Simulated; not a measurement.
# GaN (honeycomb bilayer): the gap up the ladder of methods

Wanted: a ladder of band gaps for GaN (honeycomb bilayer), cheapest first.

Method: density functionals, hybrids and G0W0, plane waves, PAW.

## (1) Starting point

The cell holds 4 atoms: 2 Ga and 2 N. Cell: a = 3.204 Å, b = 3.204 Å, c = 31.100 Å, α = 90.0°, β = 90.0°, γ = 120.0°. Regions: layer 1 (GaN-hc), 2 atoms (1 Ga and 1 N); layer 2 (GaN-hc), 2 atoms (1 Ga and 1 N). Vacuum lies along c.

The structure was relaxed with PBE-D3(BJ). The runs that relaxed it are not among those shown. The Coulomb interaction is cut off across the vacuum.

## (2) PBE on the 9×9×1 mesh

Levels along a band path, at the cheap level, show where the edges lie and whether the meshes to come will hold them.

This step: DFT, PBE, plane waves, PAW; PAW set soft_1.

File input.yaml:

```yaml
crystal:
  lattice:
    - [3.2040127423, 0.0, 0.0]
    - [-1.6020063712, 2.7747564289, 0.0]
    - [0.0, 0.0, 31.1]
  atoms:
    - { symbol: Ga, position: [0.3333333333, 0.6666666667, 0.4367666773] }
    - { symbol: "N", position: [0.6666666667, 0.3333333333, 0.4364445185] }
    - { symbol: Ga, position: [0.3333333333, 0.6666666667, 0.5632333227] }
    - { symbol: "N", position: [0.6666666667, 0.3333333333, 0.5635554815] }
  periodic: [true, true, false]
kpoints:
  mp_grid: { grid: [9, 9, 1] }
  band_path:
    path:
      - [0, 0, 0]
      - [0.5, 0, 0]
      - [0.3333333333333, 0.3333333333333, 0]
      - [0, 0, 0]
    npoints: 10
hamiltonian:
  xc: pbe
  pseudopotentials: { kind: paw, paw: { folder: soft_1 } }
scf:
  occupations: { method: fermi_dirac, width: 0.02 }
  n_extra_bands: 5
output:
  eigenvalues: true
  write_density: true
  write_potential: true
  elf: true
  volumetric_format: npy
```

The run is started by

```sh
$ dft run input.yaml --threads 4 --pin off --max-ram 17510MiB --backend cpu --events-out ev --progress --plain --runs-dir out
```

Numbers of over 12 decimals in the logs are rounded to 6 here.

What it wrote:

```text
scf.n_extra_bands = 5 over 18 filled bands (N_el = 36.0): the run solves 23 bands
Engine: dft, aarch64-unknown-linux-gnu
Pseudopotentials: kind: paw
Pseudopotential: Ga, paw, valence charge 13, recommended cutoff 420 eV (normal), soft_1/Ga.paw
Pseudopotential: N, paw, valence charge 5, recommended cutoff 420 eV (normal), soft_1/N.paw
Functional definition: PBE
  parameter kappa = 0.804
  parameter beta = 0.066725
  exchange = pbe_x(kappa = kappa, mu = beta*pi^2/3)
  correlation = pbe_c(beta = beta)
Crystal: 4 atoms, lattice volume = 276.490 Å³
Basis set: ecut = 420 eV, 5455 PW (Γ)
Bands: 23, of which v1, the nominal top of the filled ones, is band 18 counted from 1 (17 counted from 0)
Symmetry: 12 space group operations
Space group: P-6m2 (ITA 187), of the structure as read, at distance tolerance 6.5e-5 Å
k-points: 12 of 81 (time reversal used)
Non-local potential: Ga, projectors of the file, l = 0: 2, l = 1: 2, l = 2: 3, l = 3: 1
Non-local potential: N, projectors of the file, l = 0: 2, l = 1: 2, l = 2: 1
PAW form: soft (Blöchl's): semilocal exchange-correlation on the pseudo side does not see the compensation charge
PAW one-centre angular grid: Ga, 590 points (default); XC on 64 Gauss nodes
PAW one-centre angular grid: N, 110 points (default); XC on 64 Gauss nodes
Initial density: superposition of atomic densities (neutral atoms: chi_scale 0, normalization atom)
Initial wavefunctions: pseudopotential atomic-orbital guess
Functional: x = pbe(κ = 0.804, μ = 0.219515), c = pbe(β = 0.066725)
SCF iter   1: F=—  HF=-8339.878830 eV  |F-HF|=—  |Δ(HF+E_count)|=         —  Δρ=7.50e-2  dr2=1.99e1  ethr=3.10e-3  ⟨swp⟩=10.5  Hψ=1822  notcnv=0
preconditioner: auto → Resta (q_TF=auto, 1.942 Å⁻¹)  ε∞=1.7  [insulator: Δε(μ)=3.837 eV  Ē_g=15.718 eV  σ=0.020 eV  W_gap=1.00  n_scr=18 (ndim 8)  ℏωp=13.4 eV  f_vac=0.725  D(μ)=0.00/eV (n_scr^D=0)  ε∞_Penn≈1.7  vacuum switching on, ρ_ref=1.8e-2 e/Å³]
SCF iter   2: F=—  HF=-8335.142549 eV  |F-HF|=—  |Δ(HF+E_count)|=    4.74e0  Δρ=4.01e-2  dr2=2.95e0  ethr=3.10e-3  ⟨swp⟩=4.4  Hψ=797  notcnv=0  defer=12
SCF iter   3: F=—  HF=-8334.427117 eV  |F-HF|=—  |Δ(HF+E_count)|=   7.15e-1  Δρ=1.16e-2  dr2=2.38e-1  ethr=3.10e-3  ⟨swp⟩=3.3  Hψ=704  notcnv=0  defer=11
SCF iter   4: F=—  HF=-8334.420711 eV  |F-HF|=—  |Δ(HF+E_count)|=   6.41e-3  Δρ=3.96e-3  dr2=2.46e-2  ethr=6.62e-4  ⟨swp⟩=3.3  Hψ=606  notcnv=0  defer=12
SCF iter   5: F=—  HF=-8334.398407 eV  |F-HF|=—  |Δ(HF+E_count)|=   2.23e-2  Δρ=1.00e-3  dr2=2.27e-3  ethr=6.84e-5  ⟨swp⟩=3.1  Hψ=707  notcnv=0  defer=12
SCF iter   6: F=—  HF=-8334.397845 eV  |F-HF|=—  |Δ(HF+E_count)|=   5.62e-4  Δρ=2.00e-4  dr2=1.30e-4  ethr=6.30e-6  ⟨swp⟩=2.7  Hψ=467  notcnv=0  defer=12
SCF iter   7: F=—  HF=-8334.397915 eV  |F-HF|=—  |Δ(HF+E_count)|=   7.03e-5  Δρ=6.82e-5  dr2=2.47e-5  ethr=3.62e-7  ⟨swp⟩=2.4  Hψ=496  notcnv=0  defer=12
SCF iter   8: F=—  HF=-8334.397914 eV  |F-HF|=—  |Δ(HF+E_count)|=   1.20e-6  Δρ=4.30e-5  dr2=7.23e-6  ethr=6.87e-8  ⟨swp⟩=2.8  Hψ=442  notcnv=0  defer=12
SCF iter   9: F=—  HF=-8334.397913 eV  |F-HF|=—  |Δ(HF+E_count)|=   5.28e-7  Δρ=1.45e-5  dr2=4.03e-7  ethr=2.01e-8  ⟨swp⟩=2.9  Hψ=526  notcnv=0  defer=12
SCF iter  10: F=-8334.397913 eV  HF=-8334.397913 eV  |F-HF|=2.50e-8  |Δ(HF+E_count)|=   1.07e-7  Δρ=3.88e-6  dr2=2.94e-8  ethr=2.78e-10  ⟨swp⟩=13.8  Hψ=1483  notcnv=0
SCF 1 converged in 10 iterations: F = -8334.397913 eV  dr2 = 2.94e-8
[...]
NSCF: frozen V_eff on 31 k-points
WARN: The output density's exchange-correlation potential varies sharply where the density is thin. Do not read a vacuum level from v_tot or v_xc, or from such a field of the output density. On a cell that repeats whose density bears no net charge and no dipole along the vacuum's axis use v_es (v_loc + v_h of the components); under efield.dipole_correction with no amplitude use v_es + v_field, which holds any externa [...]
SCF converged after 10 iterations
Free energy (F): -8334.397913 eV
Harris-Foulkes:  -8334.397913 eV  (|F-HF|=2.50e-8)
Internal energy: -8334.397913 eV  (E = F + TS)
E sigma→0 (E₀):  -8334.397913 eV
Fermi energy:    -4.322465 eV
--- Per-component energies (eV) ---
  E_band       = -539.989197
  E_kinetic    = 477.119454
  E_local      = -76065.706297  (includes V_loc(G=0)·N_el)
  E_nonlocal   = -111.916001
  E_hartree    = 38141.727673
  E_xc         = -242.671349
  E_vxc        = -258.810076  (∫ρ·V_xc dr)
  E_paw        = -4244.624367  (= ΣΔE_a)
  E_vpaw       = -864.119732  (= ΣTr[D̂ρ^β])
  E_aug_tail   = 0.001306  (compensation charges beyond the density's cutoff)
  E_ewald      = 33711.671669
  E_smearing   = -0.000000  (= −TS)
  E_closure    = -0.000000  (closes the sum)
  Σ components = -8334.397913   (vs F -8334.397913, Δ=0.00e0)
--- Band table (eV; the first three rows and the last of 12) ---
  k-point 0: bands = [... 14 lower, -5.6220, -5.6220, -5.6045, -5.6045, -3.4807, -2.5374, -0.4076 (-0.4137°), -0.2578, ... 1 higher]
  k-point 1: bands = [... 14 lower, -6.6578, -6.5648, -5.8702, -5.8501, -2.7355, -1.8432, -0.2387 (-0.2425°), 0.0348, ... 1 higher]
  k-point 2: bands = [... 14 lower, -7.5174, -6.8343, -6.4442, -6.4193, -1.7049, -0.8647 (-0.8647°), -0.0368 (-0.0370°), 0.7736, ... 1 higher]
  k-point 11: bands = [... 14 lower, -9.6354, -9.5603, -5.4816, -5.1781, -1.0410, 0.4552, 1.8593, 2.7250, ... 1 higher]
  ° read free of the cell's end (the report's vacuum.weakly_bound_levels)
```

Wall time 8.3 s (4 threads of Arm Neoverse N1, shared host); peak memory 0.52 GiB.

The column dr2 measures how far the density is from self-consistency, as an energy; F and HF (Harris–Foulkes) agree once it is small.

This step gave:

* filled bands: 18
* gap: 1.697 eV
* valence top at: K
* conduction bottom at: Γ
* least direct gap: 2.124 eV
* cell height: 31.1 Å
* thickness between outer atoms: 3.953 Å
* ionisation potential (top face): 5.178 eV
* electron affinity (top face): 3.481 eV

The gap is indirect, with the least direct gap 0.43 eV higher.

## (3) PBE+SOC on the 9×9×1 mesh

Spin-orbit coupling can split or shift the edges; a non-collinear run measures by how much.

This step: DFT, PBE with spin-orbit coupling, plane waves, PAW; PAW set soft_1.

input.yaml, the sections that differ from step 2:

```yaml
kpoints:
  mp_grid: { grid: [9, 9, 1] }
  band_path:
    path: [[0.0, 0.0, 0.0], [0.5, 0.0, 0.0], [0.3333333333, 0.3333333333, 0.0]]
    npoints: 1
hamiltonian:
  xc: pbe
  pseudopotentials: { kind: paw_fr, paw: { folder: soft_1 } }
scf:
  occupations: { method: fixed }
  n_extra_bands: 10
magnetization:
  noncollinear: true
  spin_orbit: true
# crystal, output: as in step 2
```

What it wrote:

```text
[...]
non-collinear run that drives no moment, with spin-orbit: no starting moment large enough to seed its density (crystal.atoms[].spin), no starting occupations that ask for one, no magnetisation constraint and no magnetic field, so the semilocal B_xc is pinned to zero
Crystal: 4 atoms, lattice volume = 276.490 Å³
Basis set: ecut = 420 eV, 5455 PW (Γ)
Bands: 46, of which v1, the nominal top of the filled ones, is band 36 counted from 1 (35 counted from 0)
Symmetry: 12 space group operations + 12 with time reversal
[...]
k-points: 12 of 81 (time reversal used)
Projection manifold: j_resolved (fully-relativistic pseudo-atomic orbitals)
[...]
site 0: m = (+0.0000, +0.0000, +0.0000) μB, |m| = 0.0000 μB  (R = 0.76 Å)
  site 1: m = (+0.0000, +0.0000, +0.0000) μB, |m| = 0.0000 μB  (R = 0.76 Å)
  site 2: m = (+0.0000, +0.0000, +0.0000) μB, |m| = 0.0000 μB  (R = 0.76 Å)
  site 3: m = (+0.0000, +0.0000, +0.0000) μB, |m| = 0.0000 μB  (R = 0.76 Å)
Free energy (F): -8334.558929 eV
[...]
Internal energy: -8334.558929 eV  (E = F + TS)
E sigma→0 (E₀):  -8334.558929 eV
Fermi energy:    -5.174895 eV
[...]
--- Band table (eV; the first three rows and the last of 12) ---
  k-point 0: bands = [... 32 lower, -5.6109, -5.6109, -5.5992, -5.5992, -3.4805, -3.4805, -2.5373, -2.5373, ... 6 higher]
  k-point 1: bands = [... 32 lower, -5.8706, -5.8706, -5.8505, -5.8505, -2.7355, -2.7355, -1.8433, -1.8433, ... 6 higher]
  k-point 2: bands = [... 32 lower, -6.4444, -6.4444, -6.4198, -6.4198, -1.7050, -1.7050, -0.8650 (-0.8650°), -0.8650 (-0.8650°), ... 6 higher]
  k-point 11: bands = [... 32 lower, -5.4854, -5.4781, -5.1819, -5.1749, -1.0432, -1.0419, 0.4521, 0.4539, ... 6 higher]
  ° read free of the cell's end (the report's vacuum.weakly_bound_levels)
[key lines of the parts left out:]
SCF converged after 9 iterations
Magnetization: |M| = 0.0000 μB,  M = (+0.0000, +0.0000, +0.0000) μB
```

Elapsed: 34 s, on 4 threads; peak memory 1.4 GiB; 2.1 min of CPU time.

This step gave:

- gap: 1.694 eV
- valence top at: K
- conduction bottom at: Γ
- least direct gap: 2.119 eV
- cell height: 31.1 Å
- thickness between outer atoms: 3.953 Å
- ionisation potential (top face): 5.175 eV
- electron affinity (top face): 3.480 eV

The gap is that of PBE.

## (4) HSE06 on the 6×6×1 mesh

The screened hybrid is the usual rung above semilocal functionals: a quarter of exact exchange, cut off beyond a few ångström.

This step: DFT, HSE06, plane waves, PAW; PAW set soft_1.

Changes to input.yaml since step 3:

```diff
@@ -12,3 +12,3 @@
 kpoints:
-  mp_grid: { grid: [9, 9, 1] }
+  mp_grid: { grid: [6, 6, 1] }
   band_path:
@@ -17,15 +17,8 @@
 hamiltonian:
-  xc: pbe
-  pseudopotentials: { kind: paw_fr, paw: { folder: soft_1 } }
+  xc: hse06
+  pseudopotentials: { kind: paw, paw: { folder: soft_1 } }
 scf:
   occupations: { method: fixed }
-  n_extra_bands: 10
-magnetization:
-  noncollinear: true
-  spin_orbit: true
+  n_extra_bands: 5
 output:
   eigenvalues: true
-  write_density: true
-  write_potential: true
-  elf: true
-  volumetric_format: npy
```

What it wrote:

```text
[...]
davidson cushion auto → on  (no smearing: the cushion is to keep the highest requested band from converging to the state above it; pin scf.eigensolver.cushion to override)
Crystal: 4 atoms, lattice volume = 276.490 Å³
Basis set: ecut = 420 eV, 5455 PW (Γ)
Bands: 23, of which v1, the nominal top of the filled ones, is band 18 counted from 1 (17 counted from 0)
Symmetry: 12 space group operations
[...]
k-points: 7 of 36 (time reversal used)
[...]
k-point 0: bands = [... 14 lower, -6.2913, -6.2913, -6.2722, -6.2722, -2.9741, -1.9102, -0.2045, -0.0531, ... 1 higher]
  k-point 1: bands = [... 14 lower, -8.2004, -7.9177, -6.8372, -6.8126, -1.7253, -0.7871, 0.2190, 0.6553, ... 1 higher]
  k-point 2: bands = [... 14 lower, -7.7846, -7.7529, -7.4903, -6.8837, -0.4133, 0.2514, 0.3935, 1.7455, ... 1 higher]
  k-point 6: bands = [... 14 lower, -10.5765, -10.4965, -6.2109, -5.8694, -0.4739, 1.1394, 2.7812, 3.1476, ... 1 higher]
  the weakly bound empty levels are not read free of the cell's end (exact_exchange)
[key lines of the parts left out:]
Free energy (F): -8335.164327 eV
Fermi energy:    -5.869402 eV
```

Elapsed: 75 s, on 4 threads; peak memory 3.2 GiB; 4.6 min of CPU time.

Numbers from this step:

```
gap                             : 2.895 eV
valence top at                  : K
conduction bottom at            : Γ
least direct gap                : 3.298 eV
ionisation potential (top face) : 5.869 eV
electron affinity (top face)    : 2.974 eV
```

The gap stands +1.20 eV against PBE.

## (5) G0W0@PBE, 6×6×1 mesh, 407 empty bands, screening to 75 eV, PAW set soft_1 files

Now the one-shot GW correction: screening in the RPA, then the self-energy of the levels asked for. This step takes PAW set soft_1 files.

This step: G0W0 on PBE, plane waves, PAW; PAW set soft_1.

Changes to input.yaml since step 4:

```diff
@@ -13,7 +13,4 @@
   mp_grid: { grid: [6, 6, 1] }
-  band_path:
-    path: [[0.0, 0.0, 0.0], [0.5, 0.0, 0.0], [0.3333333333, 0.3333333333, 0.0]]
-    npoints: 1
 hamiltonian:
-  xc: hse06
+  xc: pbe
   pseudopotentials: { kind: paw, paw: { folder: soft_1 } }
@@ -21,4 +18,8 @@
   occupations: { method: fixed }
-  n_extra_bands: 5
-output:
-  eigenvalues: true
+  convergence: { dr2_threshold: 1.0e-10 }
+gw:
+  n_empty_bands: 407
+  ecut_chi: 75.0
+  qp_bands: [v2, c2]
+  qp_kpoints: band_edges
+  screening: { model: contour_deformation }
```

What it wrote:

```text
[...]
Crystal: 4 atoms, lattice volume = 276.490 Å³
Basis set: ecut = 420 eV, 5455 PW (Γ)
Bands: 22, of which v1, the nominal top of the filled ones, is band 18 counted from 1 (17 counted from 0)
Symmetry: 12 space group operations
[...]
k-points: 7 of 36 (time reversal used)
[...]
1    20     -1.3243    -8.5771    -3.0480   -12.6081  0.7837    -0.3095    -0.3413  root
[...]
6    17     -5.4766   -20.8843     3.2569   -16.8535  0.7243    -6.2709    -6.2505  root
     6    18     -5.1729   -21.3137     3.2077   -17.4112  0.7263    -5.8827    -5.8677  root
     6    19     -1.0389    -5.3905    -3.6178    -9.6466  0.7852    -0.3890    -0.4007  root
     6    20      0.4573    -5.7576    -3.8802   -10.4577  0.7644     1.2853     1.2773  root
[key lines of the parts left out:]
SCF converged after 12 iterations
Free energy (F): -8334.390245 eV
Fermi energy:    -5.172890 eV
```

It took 4.9 min on 4 threads; peak memory 3.6 GiB; 19 min of CPU time.

Numbers from this step:

```
bands summed                                 : 425
plane waves in the screening matrix          : 391
G0W0 gap on the mesh                         : 3.196 eV
k of the valence top                         : 0.3333, 0.3333, 0
k of the conduction bottom                   : 0, 0, 0
starting gap on the mesh                     : 1.696 eV
least direct G0W0 gap on the computed points : 3.680 eV
```

The gap on the mesh goes from 1.70 eV to 3.20 eV, a correction of +1.50 eV. Between the two edge states, bare exchange in place of the xc potential would open the gap by 7.65 eV, and correlation takes back 6.15 eV.

## (6) All levels together

Times are wall times on 4 threads of Arm Neoverse N1, shared host, good to a factor of about two. G0W0 rows are gaps on the mesh, lowered by the amount that the mesh misses the start's edges, a rough step that assumes the same correction there, and left as they are where G0W0 moved an edge. Each GW time includes its own self-consistent start, and the row with a band path holds that path's cost.

| level | mesh | empty bands, cutoff | gap (eV) | least direct gap (eV) | time |
| --- | --- | --- | --- | --- | --- |
| PBE | 9×9×1 | - | 1.70 | 2.12 | 8.3 s |
| PBE+SOC | 9×9×1 | - | 1.69 | 2.12 | 34 s |
| HSE06 | 6×6×1 | - | 2.90 | 3.30 | 75 s |
| G0W0@PBE | 6×6×1 | 407, 75 eV | 3.20 | - | 4.9 min |

## (7) Outcome

```json
{
  "PBE": "1.70 eV",
  "PBE+SOC": "1.69 eV",
  "HSE06": "2.90 eV",
  "G0W0@PBE": "3.20 eV (425 bands)",
  "how G0W0 is read": "gap on the mesh, lowered by the amount that the mesh misses the start's edges, a rough step that assumes the same correction there",
  "known limits": "not at the basis limit; coarse mesh for a sheet; no spin-orbit coupling"
}
```

**Reading.** No functional comes within 0.25 eV of G0W0@PBE. Of the functionals, HSE06 lies nearest G0W0@PBE (−0.30 eV), at 0.26 times its time. Spin-orbit coupling changes the PBE gap by −0.003 eV; only rows marked SOC hold it. Bands and cutoff are finite, so the gap is not at the basis limit. The miss can reach some tenths of an eV and take either sign; the mesh is an error of its own. The mesh in the plane is coarse for a sheet; gap and any exciton binding can still move on denser ones.

[Paths, hosts, dates, memory and timing lines, banners, echoed tables and standing remarks are left out of the program output.]

[Logs are printed without paths, hosts, clocks, repeated set-up lines and the standing remarks that a program may print on its own settings, such as how far it seeks lower states.]

[Runs of the session that timed out or met a known fault of the program may be left out.]

[Cells called generated may have been cut or substituted from an entry of the Crystallography Open Database or the Materials Project.]

[Hosts, paths, dates, database ids (printed as entryN), source tags and the programs' standing remarks are cut or masked in the printed files.]
